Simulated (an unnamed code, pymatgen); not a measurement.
# Powder indexing, worked

The list is the powder pattern of one crystalline phase, taken with Cu Kα (mean) X-rays, λ = 1.54184 Å. Its formula is ZnAs2Rh2.

The pattern is calculated, not measured: kinematic powder X-ray diffraction, neutral independent atoms without anomalous dispersion, Lorentz-polarisation factor of an unpolarised beam without monochromator (pymatgen; no thermal factor). Listed are lines of intensity 0.1 or more between 5° and 110°, the first 40.

```
 2θ (°)      I
 19.548   38.5
 22.466    4.6
 28.714    0.3
 34.976  100.0
 36.018   50.4
 39.695    4.3
 41.057   85.8
 45.860   15.9
 47.300    1.2
 49.723   43.4
 54.670    8.3
 55.744   27.7
 58.432    5.3
 59.462   28.1
 61.232    0.6
 63.226    6.1
 64.392    0.3
 69.005   20.2
 70.589    7.5
 70.883   24.0
 71.522    6.4
 73.885    2.5
 76.390    1.2
 76.558    0.8
 79.265    0.3
 81.107   20.7
 85.044    2.3
 85.538    4.7
 85.929    7.9
 89.070    9.2
 90.609    0.8
 90.773    1.1
 92.373    2.3
 93.421    0.2
 97.677   18.0
 99.181    3.5
 99.461    5.7
 99.680   14.6
100.075    6.1
102.376    1.3
```

Q: What are the crystal system, the lattice parameters and the possible space groups?

The lines index on tetragonal axes, where 1/d² = (h² + k²)/a² + l²/c². Least squares over the listed lines gives 1/a² = 0.051728 and 1/c² = 0.012123 Å⁻².

| 2θ (°) | 1/d² obs | hkl | 1/d² calc |
| --- | --- | --- | --- |
| 19.548 | 0.04849 | 002 | 0.04849 |
| 22.466 | 0.06385 | 101 | 0.06385 |
| 28.714 | 0.10346 | 110 | 0.10346 |
| 34.976 | 0.15195 | 112 | 0.15195 |
| 36.018 | 0.16083 | 103 | 0.16083 |
| 39.695 | 0.19396 | 004 | 0.19396 |
| 41.057 | 0.20691 | 200 | 0.20691 |
| 45.860 | 0.25541 | 202 | 0.25540 |
| 47.300 | 0.27076 | 211 | 0.27076 |
| 49.723 | 0.29741 | 114 | 0.29742 |
| 54.670 | 0.35479 | 105 | 0.35479 |
| 55.744 | 0.36774 | 213 | 0.36774 |
| 58.432 | 0.40087 | 204 | 0.40087 |
| 59.462 | 0.41383 | 220 | 0.41383 |
| 61.232 | 0.43641 | 006 | 0.43641 |
| 63.226 | 0.46232 | 222 | 0.46232 |
| 64.392 | 0.47768 | 301 | 0.47768 |
| 69.005 | 0.53987 | 116 | 0.53987 |
| 70.589 | 0.56170 | 215 | 0.56171 |
| 70.883 | 0.56578 | 312 | 0.56577 |
| 71.522 | 0.57466 | 303 | 0.57466 |
| 73.885 | 0.60778 | 224 | 0.60779 |
| 76.390 | 0.64333 | 206 | 0.64333 |
| 76.558 | 0.64573 | 107 | 0.64574 |
| 79.265 | 0.68459 | 321 | 0.68459 |
| 81.107 | 0.71124 | 314 | 0.71124 |
| 85.044 | 0.76862 | 305 | 0.76862 |
| 85.538 | 0.77585 | 008 | 0.77585 |
| 85.929 | 0.78157 | 323 | 0.78157 |
| 89.070 | 0.82765 | 400 | 0.82765 |
| 90.609 | 0.85024 | 226 | 0.85024 |
| 90.773 | 0.85265 | 217 | 0.85265 |
| 92.373 | 0.87613 | 402 | 0.87614 |
| 93.421 | 0.89150 | 411 | 0.89150 |
| 97.677 | 0.95369 | 316 | 0.95370 |
| 99.181 | 0.97553 | 325 | 0.97553 |
| 99.461 | 0.97959 | 332 | 0.97960 |
| 99.680 | 0.98276 | 208 | 0.98276 |
| 100.075 | 0.98848 | 413 | 0.98848 |
| 102.376 | 1.02161 | 404 | 1.02161 |

Cell: a = 4.3968 Å, c = 9.0824 Å; volume 175.6 Å³.

All indices obey h+k+l=2n, so the lattice is body-centred (I). The space group sets no further condition on zones or rows. Absences alone leave I4, I-4, I4/m, I422, I4mm, I-4m2, I-42m and I4/mmm; intensities must choose among them.

In the model, 2 formula units of ZnAs2Rh2 fill the cell, 17.6 Å³ a site, density 7.96 g/cm³.

Structure used (ZnAs2Rh2, I4/mmm (no. 139)):

| site | atom | x | y | z |
| --- | --- | --- | --- | --- |
| 4d | Rh | 1/2 | 0 | 1/4 |
| 4e | As | 0 | 0 | 0.3665 |
| 2a | Zn | 0 | 0 | 0 |

The structure is made up (other elements in a known structure type) and was relaxed with DFT (PBE) in that symmetry; it need not be stable.

Measured cost of the runs behind these results (ZnAs2Rh2), all on 4 threads of Arm Neoverse V2, shared host:

| program | run | level | atoms | k-mesh | cutoff | wall time |
| --- | --- | --- | --- | --- | --- | --- |
| pymatgen | X-ray powder pattern | – | – | – | – | 1.2 s |
| unnamed code | cell relaxation | PBE | 5 | 10×10×10 | 420 eV | 68 s |

[Logs are printed without paths, hosts, clocks, repeated set-up lines and the standing remarks that a program may print on its own settings, such as how far it seeks lower states.]

[A formula made up here can match a known compound.]
